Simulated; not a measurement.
## Ge(111) slab, H on both faces (54 atoms): from LDA to hybrid functionals

What does exact exchange change in Ge(111) slab, H on both faces (54 atoms)?

Main program and level: unnamed code; Kohn-Sham DFT, PBE, PAW (set soft_2), plane waves.

## Step 1: The starting structure

The cell holds 54 atoms: 36 Ge and 18 H. Its edges and angles: a = 12.002 Å, b = 12.002 Å, c = 19.143 Å, α = 90.0°, β = 90.0°, γ = 120.0°. It derives from Ge (diamond-structure). Diamond-structure Ge (a = 5.658 Å), (111) slab of 4 atomic planes, 3 x 3 surface cells, H on the broken bonds of both faces, 12 Å of vacuum; displaced by a Gaussian of 0.02 Å. Regions: slab, 36 atoms (36 Ge); hydrogen, 18 atoms (18 H). Vacuum lies along c.

What the set-up can't give: The Brillouin zone is sampled at Γ only, in a cell whose shortest periodic width is 10 Å.

## Step 2: Plane-wave single point

The first run fixes the reference, at a cutoff of 420 eV.

File input.yaml:

```yaml
crystal:
  lattice:
    - [12.00243, 0.0, 0.0]
    - [-6.00122, 10.39441, 0.0]
    - [0.0, 0.0, 19.14331]
  atoms:
    - { symbol: Ge, position: [0.44325, 0.88723, 0.43388] }
    - { symbol: Ge, position: [0.66923, 0.00218, 0.39427] }
    - { symbol: Ge, position: [0.22026, 0.77599, 0.6078] }
    - { symbol: Ge, position: [0.44486, 0.8872, 0.56407] }
    - { symbol: Ge, position: [0.44252, 0.55399, 0.43738] }
    - { symbol: Ge, position: [0.66879, 0.66799, 0.39368] }
    - { symbol: Ge, position: [0.22236, 0.44213, 0.60683] }
    - { symbol: Ge, position: [0.44515, 0.55858, 0.56362] }
    - { symbol: Ge, position: [0.77637, 0.88969, 0.43769] }
    - { symbol: Ge, position: [0.99946, 0.99852, 0.39211] }
    - { symbol: Ge, position: [0.55724, 0.77555, 0.60503] }
    - { symbol: Ge, position: [0.77914, 0.88876, 0.56559] }
    - { symbol: Ge, position: [0.44317, 0.22092, 0.43635] }
    - { symbol: Ge, position: [0.66673, 0.33261, 0.39393] }
    - { symbol: Ge, position: [0.22222, 0.11146, 0.60653] }
    - { symbol: Ge, position: [0.44593, 0.22183, 0.56492] }
    - { symbol: Ge, position: [0.77595, 0.55572, 0.43628] }
    - { symbol: Ge, position: [0.9965, 0.6642, 0.39369] }
    - { symbol: Ge, position: [0.5592, 0.44863, 0.60625] }
    - { symbol: Ge, position: [0.77905, 0.55717, 0.56412] }
    - { symbol: Ge, position: [0.11235, 0.89035, 0.43746] }
    - { symbol: Ge, position: [0.33041, 0.99725, 0.39207] }
    - { symbol: Ge, position: [0.88938, 0.77815, 0.60667] }
    - { symbol: Ge, position: [0.10949, 0.88777, 0.56304] }
    - { symbol: Ge, position: [0.77789, 0.22247, 0.43625] }
    - { symbol: Ge, position: [0.00012, 0.33574, 0.39323] }
    - { symbol: Ge, position: [0.5559, 0.10943, 0.60687] }
    - { symbol: Ge, position: [0.78023, 0.2204, 0.56325] }
    - { symbol: Ge, position: [0.1118, 0.55712, 0.43453] }
    - { symbol: Ge, position: [0.3357, 0.66971, 0.39309] }
    - { symbol: Ge, position: [0.89111, 0.44474, 0.6071] }
    - { symbol: Ge, position: [0.11054, 0.55309, 0.56264] }
    - { symbol: Ge, position: [0.10915, 0.22341, 0.43774] }
    - { symbol: Ge, position: [0.33364, 0.33311, 0.39242] }
    - { symbol: Ge, position: [0.88965, 0.11199, 0.6082] }
    - { symbol: Ge, position: [0.10919, 0.22102, 0.56434] }
    - { symbol: H, position: [0.66653, 0.00039, 0.31335] }
    - { symbol: H, position: [0.22437, 0.77925, 0.68647] }
    - { symbol: H, position: [0.66485, 0.66459, 0.31294] }
    - { symbol: H, position: [0.22301, 0.44666, 0.68728] }
    - { symbol: H, position: [0.99864, 0.00081, 0.31438] }
    - { symbol: H, position: [0.5554, 0.77759, 0.6867] }
    - { symbol: H, position: [0.66484, 0.33075, 0.31295] }
    - { symbol: H, position: [0.2195, 0.10822, 0.68576] }
    - { symbol: H, position: [0.99559, 0.66439, 0.31298] }
    - { symbol: H, position: [0.55742, 0.44562, 0.68737] }
    - { symbol: H, position: [0.33612, 0.00359, 0.31239] }
    - { symbol: H, position: [0.88933, 0.77917, 0.68707] }
    - { symbol: H, position: [0.00159, 0.33277, 0.3163] }
    - { symbol: H, position: [0.55833, 0.11202, 0.68641] }
    - { symbol: H, position: [0.33285, 0.66752, 0.31382] }
    - { symbol: H, position: [0.88867, 0.44346, 0.68692] }
    - { symbol: H, position: [0.33418, 0.3363, 0.31316] }
    - { symbol: H, position: [0.88807, 0.11216, 0.68659] }
kpoints:
  mp_grid: { grid: [1, 1, 1] }
hamiltonian:
  xc: pbe
scf:
  occupations: { method: gaussian, width: 0.05 }
output:
  forces: true
  populations: true
  dos:
    method: { smearing: { sigma: 0.08 } }
    de: 0.1
    projected:
      site_lists:
        Ge: [Ge]
        H: [H]
        slab: [0, 1, 2, 3, 4, 5, 6, 7, 8, 9, 10, 11, 12, 13, 14, 15, 16, 17, 18, 19, 20, 21, 22, 23, 24, 25, 26, 27, 28, 29, 30, 31, 32, 33, 34, 35]
        hydrogen: [36, 37, 38, 39, 40, 41, 42, 43, 44, 45, 46, 47, 48, 49, 50, 51, 52, 53]
  eigenvalues: true
  write_density: true
  write_potential: true
  volumetric_format: npy
```

Launch:

```
$ dft run input.yaml --threads 4 --pin off --max-ram 8192MiB --backend cpu --events-out ev --progress --plain --runs-dir out
```

Numbers of over 12 decimals in the logs are rounded to 6 here.

What it wrote:

```text
Engine: dft, aarch64-unknown-linux-gnu
Pseudopotentials: kind: paw
Pseudopotential: Ge, paw, valence charge 14, recommended cutoff 420 eV (normal), Ge.paw
Pseudopotential: H, paw, valence charge 1, recommended cutoff 420 eV (normal), H.paw
[... 5 lines on functional and potentials left out ...]
Crystal: 54 atoms, lattice volume = 2388.284 Å³
Basis set: ecut = 420 eV, 46521 PW (Γ), exchange–correlation on 162×162×256 points (8 copies of the dense FFT grid, shifted against one another)
Bands: 315, of which v1, the nominal top of the filled ones, is band 261 counted from 1 (260 counted from 0)
Symmetry: 1 space group operations
Space group: P1 (ITA 1), of the structure as read, at distance tolerance 1.3e-4 Å
k-points: 1
[... 5 lines on functional and potentials left out ...]
Initial density: superposition of atomic densities (neutral atoms: chi_scale 0, normalization atom), corrected by the library's trained network
Initial wavefunctions: pseudopotential atomic-orbital guess
Functional: x = pbe(κ = 0.804, μ = 0.219515), c = pbe(β = 0.066725)
SCF iter   1: F=—  HF=-154893.213614 eV  |F-HF|=—  |Δ(HF+E_count)|=         —  Δρ=2.95e-3  dr2=2.29e-1  ethr=1.77e-3  ⟨swp⟩=6.0  Hψ=1147  notcnv=0  defer=3
preconditioner: auto → Resta (q_TF=auto, 2.117 Å⁻¹)  ε∞=1.6  [insulator: Δε(μ)=0.800 eV  Ē_g=21.741 eV  σ=0.050 eV  W_gap=1.00  n_scr=378 (ndim 8)  ℏωp=17.4 eV  f_vac=0.588  D(μ)=0.00/eV (n_scr^D=0)  ε∞_Penn≈1.6  vacuum switching on, ρ_ref=3.4e-2 e/Å³]
SCF iter   2: F=—  HF=-154893.162342 eV  |F-HF|=—  |Δ(HF+E_count)|=   5.13e-2  Δρ=1.40e-3  dr2=4.58e-2  ethr=4.39e-5  ⟨swp⟩=3.0  Hψ=632  notcnv=0  defer=44
SCF iter   3: F=—  HF=-154893.166996 eV  |F-HF|=—  |Δ(HF+E_count)|=   4.65e-3  Δρ=6.04e-4  dr2=2.57e-2  ethr=8.77e-6  ⟨swp⟩=2.0  Hψ=531  notcnv=0  defer=44
SCF iter   4: F=—  HF=-154893.162107 eV  |F-HF|=—  |Δ(HF+E_count)|=   4.89e-3  Δρ=1.94e-4  dr2=1.33e-3  ethr=4.92e-6  ⟨swp⟩=2.0  Hψ=324  notcnv=0  defer=44
SCF iter   5: F=—  HF=-154893.162096 eV  |F-HF|=—  |Δ(HF+E_count)|=   1.09e-5  Δρ=7.40e-5  dr2=4.76e-4  ethr=2.55e-7  ⟨swp⟩=2.0  Hψ=530  notcnv=0  defer=44
SCF iter   6: F=—  HF=-154893.162074 eV  |F-HF|=—  |Δ(HF+E_count)|=   2.18e-5  Δρ=4.01e-5  dr2=1.71e-4  ethr=9.12e-8  ⟨swp⟩=2.0  Hψ=314  notcnv=0  defer=44
SCF iter   7: F=—  HF=-154893.162046 eV  |F-HF|=—  |Δ(HF+E_count)|=   2.77e-5  Δρ=1.78e-5  dr2=1.02e-5  ethr=3.28e-8  ⟨swp⟩=2.0  Hψ=334  notcnv=0  defer=44
SCF iter   8: F=—  HF=-154893.162072 eV  |F-HF|=—  |Δ(HF+E_count)|=   2.61e-5  Δρ=4.36e-6  dr2=1.02e-6  ethr=1.96e-9  ⟨swp⟩=2.0  Hψ=576  notcnv=0  defer=46
SCF iter   9: F=—  HF=-154893.162073 eV  |F-HF|=—  |Δ(HF+E_count)|=   1.86e-7  Δρ=1.64e-6  dr2=1.67e-7  ethr=1.95e-10  ⟨swp⟩=3.0  Hψ=614  notcnv=0  defer=46
SCF iter  10: F=-154893.162073 eV  HF=-154893.162073 eV  |F-HF|=8.15e-9  |Δ(HF+E_count)|=   1.48e-8  Δρ=5.49e-7  dr2=1.71e-8  ethr=1.92e-11  ⟨swp⟩=16.0  Hψ=2177  notcnv=0
SCF 1 converged in 10 iterations: F = -154893.162073 eV  dr2 = 1.71e-8
  greatest PAW one-centre occupation: 0.998 electrons in one spin orbital (limit 2), on the Ge atom at site 25 (counted from 0), in its partial waves of l = 2
WARN: The output density's exchange-correlation potential varies sharply where the density is thin. Do not read a vacuum level from v_tot or v_xc, or from such a field of the output density. On a cell that repeats whose density bears no net charge and no dipole along the vacuum's axis use v_es (v_loc + v_h of the components); [...]
SCF converged after 10 iterations
Free energy (F): -154893.162073 eV
Harris-Foulkes:  -154893.162073 eV  (|F-HF|=8.15e-9)
Internal energy: -154893.162073 eV  (E = F + TS)
E sigma→0 (E₀):  -154893.162073 eV
Fermi energy:    0.570234 eV
--- Per-component energies (eV) ---
  E_band       = -9525.205639
  E_kinetic    = 4263.046280
  E_local      = -372964.922362  (includes V_loc(G=0)·N_el)
  E_nonlocal   = 15134.280609
  E_hartree    = 178961.061199
  E_xc         = -2872.869019
  E_vxc        = -2523.056637  (∫ρ·V_xc dr)
  E_paw        = -72768.090171  (= ΣΔE_a)
  E_vpaw       = -11356.662589  (= ΣTr[D̂ρ^β])
  E_aug_tail   = -0.010704  (compensation charges beyond the density's cutoff)
  E_ewald      = 95354.342095
  E_smearing   = -0.000000  (= −TS)
  E_closure    = -0.000000  (closes the sum)
  Σ components = -154893.162073   (vs F -154893.162073, Δ=0.00e0)
--- Forces (eV/Å), atoms counted from 1 ---
  atom   1  Ge     0.10215441     0.55668216     0.37431576
  atom   2  Ge    -0.32501045    -0.23176344     0.06056317
  atom   3  Ge     0.16972579    -0.01498148    -1.11127817
  atom   4  Ge    -0.21108968    -0.08195080    -0.11866340
  atom   5  Ge     0.27137360     0.25058541    -0.55369143
  atom   6  Ge    -0.54820089    -0.09783363     0.34425510
  atom   7  Ge    -0.10825659     0.25434165    -0.34670166
  atom   8  Ge     0.13391891    -0.65556110     0.23966806
  atom   9  Ge     0.44498606    -0.01282932    -0.26424721
  atom  10  Ge    -0.19443904     0.26649963     1.54527941
  atom  11  Ge    -0.30415055     0.46746431     0.28477318
  atom  12  Ge    -0.02319401     0.17771348    -0.03648930
  atom  13  Ge     0.10819607    -0.11024284    -0.12472894
  atom  14  Ge    -0.24444943    -0.00777445     0.22321193
[...]
atom  53  H     -0.01288772    -0.00892312    -0.51382137
  atom  54  H     -0.00400568     0.01856267     0.80454786
  max |Σ_I F_I| component: 1.40e-5 eV/Å
--- Band table (eV) ---
  k-point 0: bands = ["-24.3674", "-24.3598", "-24.3585", "-24.3545", [... 299 levels ...], "4.6677", "4.6837", "4.6955", "5.0644", "5.0769", "5.0951", "5.1162", "5.1199", "5.1396", "5.1625", "5.3844", "5.3864"]
--- Löwdin populations: 54 sites ---
  site symbol       q [e]
     0     Ge     13.9861
     1     Ge     13.9130
     2     Ge     13.9131
[...]
53      H      1.0201
  spilling = 0.002652 (of n_electrons = 522.000000)
```

Run time: 24 s. Hardware: 4 threads of Arm Neoverse V2, shared host; peak memory 2.4 GiB.

The column dr2 measures how far the density is from self-consistency, as an energy; F and HF (Harris–Foulkes) agree once it is small.

The program notes that the exchange-correlation potential is rough where the density is thin.

The run gave:

```
free energy                                      : -154893.1621 eV
free energy per atom                             : -2868.3919 eV/atom
SCF cycles                                       : 10
r.m.s. force component                           : 0.3714 eV/Å
longest force                                    : 1.58 eV/Å
Fermi energy                                     : 0.5702 eV
gap (highest filled to lowest empty level) : 0.7612 eV
potential in mid-vacuum, over the Fermi level    : 3.871 eV
potential 4.5 Å over the upper face              : 3.872 eV
potential 4.5 Å under the lower face             : 3.87 eV
spilling of the projection                       : 0.002652
```

The r.m.s. force component of 0.37 eV/Å sets the scale for the differences below.

## Step 3: Functional HSE06

HSE06 mixes in a quarter of exact exchange at short range, which counters self-interaction, at a higher cost.

This step: Kohn-Sham DFT, HSE06, PAW (set soft_2), plane waves.

Changes to input.yaml since step 2:

```diff
@@ -10,3 +10,3 @@
 hamiltonian:
-  xc: pbe
+  xc: hse06
 scf:
@@ -26,4 +26 @@
   eigenvalues: true
-  write_density: true
-  write_potential: true
-  volumetric_format: npy
```

What it wrote:

```text
[...]
Crystal: 54 atoms, lattice volume = 2388.284 Å³
Basis set: ecut = 420 eV, 46521 PW (Γ), exchange–correlation on 162×162×256 points (8 copies of the dense FFT grid, shifted against one another)
Bands: 315, of which v1, the nominal top of the filled ones, is band 261 counted from 1 (260 counted from 0)
Symmetry: 1 space group operations
[...]
k-points: 1
[...]
SCF iter   1: F=—  HF=-154893.199702 eV  |F-HF|=—  |Δ(HF+E_count)|=         —  Δρ=2.80e-3  dr2=2.01e-1  ethr=1.77e-3  ⟨swp⟩=19.0  Hψ=1416  notcnv=0
[...]
SCF iter   4: F=—  HF=-154893.189903 eV  |F-HF|=—  |Δ(HF+E_count)|=   1.08e-2  Δρ=2.48e-4  dr2=3.95e-3  ethr=6.65e-7  ⟨swp⟩=3.0  Hψ=1337  notcnv=0
eigensolver tolerance schedule calibrated: the retry pair's looser diagonalisation under-reported the residual by θ = 0.12 (0.11/decade); ethr = c·dr2/N_el runs at the constant in force after the calibration composes with the one it found (an armed cap, an earlier calibration), c = 8.0e-2
SCF iter   5: F=—  HF=-154893.189625 eV  |F-HF|=—  |Δ(HF+E_count)|=   2.78e-4  Δρ=1.09e-4  dr2=1.20e-3  ethr=6.04e-7  ⟨swp⟩=3.0  Hψ=611  notcnv=0
[...]
SCF iter   7: F=-154893.189534 eV  HF=-154893.189535 eV  |F-HF|=8.86e-7  |Δ(HF+E_count)|=   1.18e-6  Δρ=2.25e-5  dr2=1.49e-5  ethr=2.81e-8  ⟨swp⟩=6.0  Hψ=646  notcnv=0  defer=1
SCF 1 stopped early in 7 iterations: F = -154893.189534 eV  dr2 = 1.49e-5
[...]
Exchange kernel: α = 0.2500, screened, ω = 0.2079 Å⁻¹, Wigner–Seitz truncation, v(0) = 987.8730 eV·Å³, q-mesh 1×1×1, nearest image of the exchange supercell L = 12.00 Å, pair-density grid 50×50×80, without the augmentation charges, whose exchange is taken in its separable form (sized by the pseudopotential files, [...]
Frozen-core exchange: fock
SCF iter   1: F=—  HF=-154926.423296 eV  |F-HF|=—  |Δ(HF+E_count)|=         —  Δρ=7.13e-3  dr2=4.04e-1  ethr=2.86e-8  ⟨swp⟩=20.0  Hψ=2077  notcnv=8
[...]
SCF iter   7: F=—  HF=-154926.240183 eV  |F-HF|=—  |Δ(HF+E_count)|=   1.69e-5  Δρ=2.08e-5  dr2=1.22e-4  ethr=1.75e-8  ⟨swp⟩=4.0  Hψ=829  notcnv=0  defer=7
SCF iter   8: F=-154926.240158 eV  HF=-154926.240158 eV  |F-HF|=3.59e-7  |Δ(HF+E_count)|=   2.44e-5  Δρ=6.76e-6  dr2=4.71e-6  ethr=1.75e-8  ⟨swp⟩=5.0  Hψ=621  notcnv=0  defer=5
SCF 2 stopped early in 8 iterations: F = -154926.240158 eV  dr2 = 4.71e-6
  Residual-converged pass: ⟨swp⟩=4.0  Hψ=906  notcnv=0  max |occ|·‖R‖ = 4.9e-6 eV (tolerance 6.7e-6 eV)  dr2=4.50e-6  dr2_onsite=6.83e-8  max |Δocc| = 5.3e-115
hybrid outer 1: dexx = +1.852e-1 eV, tail = 6.23e-4 eV
[...]
Frozen-core exchange: fock
SCF iter   1: F=—  HF=-154926.246710 eV  |F-HF|=—  |Δ(HF+E_count)|=         —  Δρ=4.04e-5  dr2=2.25e-5  ethr=5.97e-7  ⟨swp⟩=20.0  Hψ=844  notcnv=0
[...]
SCF iter   5: F=-154926.246728 eV  HF=-154926.246728 eV  |F-HF|=4.91e-8  |Δ(HF+E_count)|=   2.28e-7  Δρ=1.26e-6  dr2=4.48e-8  ethr=1.14e-11  ⟨swp⟩=5.0  Hψ=982  notcnv=0  defer=8
SCF 3 converged in 5 iterations: F = -154926.246728 eV  dr2 = 4.48e-8
[...]
hybrid outer 2: dexx = +1.312e-5 eV, tail = 2.49e-7 eV, Δε = 2.33e-3 eV (about 6.45e-5 eV left of the loop's levels), ΔF = 3.51e-3 eV/Å (tail 7.14e-4)
hybrid SCF converged: 2 outer / 13 inner (+7 warm-up), last move |dexx| = 1.31e-5 eV, tail = 2.49e-7 eV
Stability not checked: this state was not tested for a lower state beside it, because the functional holds exact exchange (a hybrid, or Hartree-Fock), whose exchange loop this test does not read (fock_operator; see scf.lower_state_search)
Free energy (F): -154926.246728 eV
Frozen-core exchange: fock
[...]
Internal energy: -154926.246728 eV  (E = F + TS)
E sigma→0 (E₀):  -154926.246728 eV
Fermi energy:    0.556307 eV
[...]
Σ components = -154926.246728   (vs F -154926.246728, Δ=2.91e-11)
--- Forces (eV/Å), atoms counted from 1 ---
  atom   1  Ge     0.10745453     0.57798526     0.39263129
  atom   2  Ge    -0.34703460    -0.24826511     0.04410183
  atom   3  Ge     0.18947585    -0.00578370    -1.13630130
  atom   4  Ge    -0.21813441    -0.08204335    -0.11757555
[...]
atom  54  H     -0.00082297     0.02031142     0.62784836
  max |Σ_I F_I| component: 2.55e-4 eV/Å
--- Band table (eV) ---
[...]
--- Löwdin populations: 54 sites ---
  site symbol       q [e]
     0     Ge     13.9883
     1     Ge     13.8962
     2     Ge     13.8958
[...]
53      H      1.0288
  spilling = 0.002856 (of n_electrons = 522.000000)
```

Wall time 5.4 min (4 threads); peak memory 5.3 GiB.

Forces differ from the reference by 64 meV/Å r.m.s., 17 % of their size; the gap by +0.82 eV. It took 5.4 min and 20 cycles; the reference's time can't be set against it, since the two runs asked for unlike analyses.

Numbers from this run:

```
free energy                                      : -154926.2467 eV
free energy per atom                             : -2869.0046 eV/atom
SCF cycles                                       : 20
r.m.s. force component                           : 0.3653 eV/Å
longest force                                    : 1.625 eV/Å
Fermi energy                                     : 0.5563 eV
gap (highest filled to lowest empty level) : 1.585 eV
spilling of the projection                       : 0.002856
```

Length of the force by element:

| element | coordination | atoms | mean length of the force (eV/Å) | spread | least | most |
| --- | --- | --- | --- | --- | --- | --- |
| Ge | all | 36 | 0.619 | 0.342 | 0.0619 | 1.63 |
| H | all | 18 | 0.341 | 0.292 | 0.0431 | 1.19 |

Löwdin charges by element (they lack the spilled electrons, 0.028 e an atom on average):

| element | coordination | atoms | mean charge (e) | spread | least | most |
| --- | --- | --- | --- | --- | --- | --- |
| Ge | all | 36 | 0.0583 | 0.0472 | 0.0032 | 0.117 |
| H | all | 18 | -0.0338 | 0.0027 | -0.0384 | -0.0288 |

By region:

| region | atoms | mean length of the force (eV/Å) |
| --- | --- | --- |
| slab | 36 | 0.619 |
| hydrogen | 18 | 0.341 |

Density of states as counts of states in windows of 1 eV (from the Fermi level), total and the larger projections:

| from (eV) | to (eV) | total | slab | Ge p | Ge s | H s | hydrogen |
| --- | --- | --- | --- | --- | --- | --- | --- |
| -14 | -13 | 1.5 | 1.4 | 0.1 | 1.3 | 0.1 | 0.1 |
| -13 | -12 | 13.5 | 12.7 | 2.9 | 9.8 | 0.7 | 0.7 |
| -12 | -11 | 14.9 | 13.7 | 3.6 | 10.1 | 1.1 | 1.1 |
| -11 | -10 | 9.1 | 7.7 | 2.2 | 5.6 | 1.3 | 1.3 |
| -10 | -9 | 6.6 | 5.4 | 2.1 | 3.3 | 1.1 | 1.1 |
| -9 | -8 | 11.4 | 9.9 | 4.3 | 5.6 | 1.3 | 1.3 |
| -8 | -7 | 12.0 | 10.0 | 4.7 | 5.3 | 1.9 | 1.9 |
| -7 | -6 | 2.0 | 1.2 | 0.8 | 0.4 | 0.7 | 0.7 |
| -6 | -5 | 20.0 | 15.7 | 15.2 | 0.5 | 3.9 | 3.9 |
| -5 | -4 | 20.0 | 16.1 | 15.2 | 0.8 | 3.7 | 3.7 |
| -4 | -3 | 17.3 | 15.9 | 15.7 | 0.2 | 1.3 | 1.3 |
| -3 | -2 | 22.4 | 21.0 | 20.8 | 0.2 | 1.3 | 1.3 |
| -2 | -1 | 6.3 | 6.2 | 6.2 | 0.0 | 0.0 | 0.0 |
| -1 | 0 | 4.0 | 4.0 | 3.9 | 0.0 | 0.0 | 0.0 |
| 0 | 1 | 2.0 | 1.9 | 0.8 | 1.1 | 0.0 | 0.0 |
| 1 | 2 | 26.0 | 23.5 | 13.9 | 9.5 | 1.1 | 1.1 |
| 2 | 3 | 19.9 | 14.4 | 9.8 | 4.5 | 1.4 | 1.4 |
| 3 | 4 | 19.3 | 11.7 | 10.7 | 1.1 | 2.5 | 2.5 |

The curve was stored every 0.100 eV, coarse against its broadening of 0.08 eV, so these counts are rough.

Between -26 and -14 eV lie 1 more states.

The stored curve holds about 162 of the 522 electrons; the rest, give or take the few that broadening carries across the Fermi level, lie in deeper levels below its range.

The levels nearest the highest filled one (over half full), pooled over k-points and spins:

| level less the highest filled one (eV) | occupation |
| --- | --- |
| -1.28 | 2 |
| -1.26 | 2 |
| -0.821 | 2 |
| -0.786 | 2 |
| -0.0405 | 2 |
| 0 | 2 |
| 1.58 | 0 |
| 1.93 | 0 |
| 2.13 | 0 |
| 2.15 | 0 |
| 2.17 | 0 |
| 2.20 | 0 |

[end of part 1 of 3]

[Logs are printed without paths, hosts, clocks, repeated set-up lines and the standing remarks that a program may print on its own settings, such as how far it seeks lower states.]

[Hosts, paths, dates, database ids (printed as entryN), source tags and the programs' standing remarks are cut or masked in the printed files.]
